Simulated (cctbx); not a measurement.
**Resonant diffraction in AgMoS3**

Space group Pnma (no. 62), a = 6.5000 Å, b = 9.0160 Å, c = 6.3800 Å, α = 90.00°, β = 90.00°, γ = 90.00°.

```csv
atom,mult.,x,y,z,Ueq (Å²)
Ag1,4,0.9456,3/4,0.0237,0.0066
Mo1,4,0,0,1/2,0.0083
S1,8,0.3056,0.0609,0.6990,0.0102
S2,4,0.5554,3/4,0.8881,0.0103
```

The model was made for the exercise: a known structure type with other elements put in, its volume estimated, not relaxed; displacement parameters are assumed.

Calculated with cctbx: free-atom f′ and f″ from the Sasaki tables, no fine structure; amplitudes in electrons.

```csv
E (eV),F 1 0 1,F 1 0 2,F 1 1 1,F 1 2 1
19400,10.9,53.1,56.6,230.3
19750,7.9,53.1,56.5,227.0
19880,5.2,53.1,56.5,224.2
19940,2.7,53.1,56.5,221.5
19970,0.9,53.1,56.5,218.9
19985,2.9,53.1,56.5,216.2
19992,5.2,53.1,56.5,213.9
19996,7.8,53.1,56.5,211.3
20004,14.8,53.1,56.5,210.6
20008,13.0,53.1,56.5,213.8
20015,12.1,53.1,56.5,216.5
20030,11.6,53.1,56.5,219.4
20060,11.9,53.1,56.4,222.2
20150,13.2,53.1,56.4,225.9
20400,15.6,53.1,56.4,229.8
```

**Question.** Which edge is crossed, and why do the reflections move as they do?

The K edge of Mo. The edge is at 20000 eV. f′ of Mo falls from -4.6 e at 19880 eV to -7.8 e at 4 eV below it, and f″ steps from 0.54 to 3.69 e across it. Over that approach |F| changes by +50 % (1 0 1), +0 % (1 0 2), +0 % (1 1 1) and -6 % (1 2 1): a reflection falls where Mo scatters in phase with the total and rises where it scatters against it; it hardly moves where the Mo term is small or cancels by symmetry. Above the edge the larger f″ enters the imaginary part, where it can add to or cancel the other atoms' f″. The structure is centrosymmetric, so Friedel mates stay equal.

Cost of the run (cctbx, resonant scattering, AgMoS3): 0.22 s of wall time on 1 thread of Arm Neoverse V2, shared host.

[Logs are printed without paths, hosts, clocks, repeated set-up lines and the standing remarks that a program may print on its own settings, such as how far it seeks lower states.]
